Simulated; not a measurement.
Records of electronic-structure calculations.

```yaml
crystal:
  lattice:
    - [-2.1305, 2.1305, 5.4455]
    - [2.1305, -2.1305, 5.4455]
    - [2.1305, 2.1305, -5.4455]
  atoms:
    - { symbol: Au, position: [0.6306, 0.6306, 0.0] }
    - { symbol: "Y", position: [0.9867, 0.9867, 0.0] }
    - { symbol: Al, position: [0.7443, 0.2443, 0.5] }
    - { symbol: Al, position: [0.2443, 0.7443, 0.5] }
    - { symbol: Al, position: [0.4006, 0.4006, 0.0] }
kpoints:
  mp_grid: { grid: [9, 9, 9] }
scf:
  occupations: { method: fermi_dirac, width: 0.05 }
hamiltonian:
  xc: pbesol
  pseudopotentials: { kind: paw }
relax:
  f_tol: 0.015
  max_steps: 70
  cell: {}
output:
  forces: true
  stress: true
# title: YAl3Au: relaxing a made-up structure
# method: DFT, PBEsol, plane-wave PAW, default files, scalar-relativistic, no spin, cell and ions relaxed at zero pressure
# program: unnamed code
# settings: cutoff 420 eV, 9×9×9 k-mesh, Fermi-Dirac occupations, smearing width 0.05 eV
# cost: 1 run, 21 s in all on 4 threads of Intel Xeon Platinum 8488C (Sapphire Rapids), shared host (the runs of this entry)
# notes: Spin-orbit coupling is left out, which can matter for elements this heavy.
# space group, relaxed: I4mm
# conventional cell: a = 4.159, b = 4.159, c = 11.083 Å; α = 90.0°, β = 90.0°, γ = 90.0°
# volume per atom: 19.17 Å³ (guess 19.77)
```

```yaml
crystal:
  lattice:
    - [-2.0925, 2.0925, 5.181]
    - [2.0925, -2.0925, 5.181]
    - [2.0925, 2.0925, -5.181]
  atoms:
    - { symbol: Sm, position: [0.9972, 0.9972, 0.0], spin: 5.0 }
    - { symbol: Co, position: [0.6271, 0.6271, 0.0], spin: 2.0 }
    - { symbol: Ti, position: [0.7481, 0.2481, 0.5], spin: 1.0 }
    - { symbol: Ti, position: [0.2481, 0.7481, 0.5], spin: 1.0 }
    - { symbol: Al, position: [0.4013, 0.4013, 0.0] }
magnetization:
  spin_polarized: true
kpoints:
  mp_grid: { grid: [9, 9, 9] }
scf:
  occupations: { method: fermi_dirac, width: 0.05 }
hamiltonian:
  xc: pbesol
  pseudopotentials: { kind: paw }
relax:
  f_tol: 0.015
  max_steps: 70
  cell: {}
output:
  forces: true
  stress: true
# title: A hypothetical structure for SmTi2AlCo
# method: DFT, PBEsol, plane-wave PAW, default files, scalar-relativistic, ferromagnetic start, cell and ions relaxed at zero pressure
# program: unnamed code
# settings: cutoff 420 eV, 9×9×9 k-mesh, Fermi-Dirac occupations, smearing width 0.05 eV, collinear spin, starting moments 5 2 1 1 0 μB
# cost: 1 run, 2 min in all on 4 threads of Intel Xeon Platinum 8488C (Sapphire Rapids), shared host (the runs of this entry)
# notes: In doubt: a part-filled 4f shell, where there is one, can sit in one of many states, so energies may not be the lowest and differences between runs may mislead; derivatives with an open 4f shell can jump between states, which bears on forces and vibrations. The run is spin-polarised, with a total moment of 6.14 μB a cell (absolute 6.23). The program’s warnings: given moment on shells. The f shell may be open and has no Hubbard U, so its place in energy and the volume are uncertain. Spin-orbit coupling is left out, which can matter for elements this heavy.
# space group, relaxed: I4mm
# conventional cell: a = 4.302, b = 4.302, c = 10.103 Å; α = 90.0°, β = 90.0°, γ = 90.0°
# volume per atom: 18.70 Å³ (guess 18.15)
# total moment: 6.14 μB in the cell of 5 atoms
```

[Logs are printed without paths, hosts, clocks, repeated set-up lines and the standing remarks that a program may print on its own settings, such as how far it seeks lower states.]

[Hosts, paths, dates, database ids (printed as entryN), source tags and the programs' standing remarks are cut or masked in the printed files.]
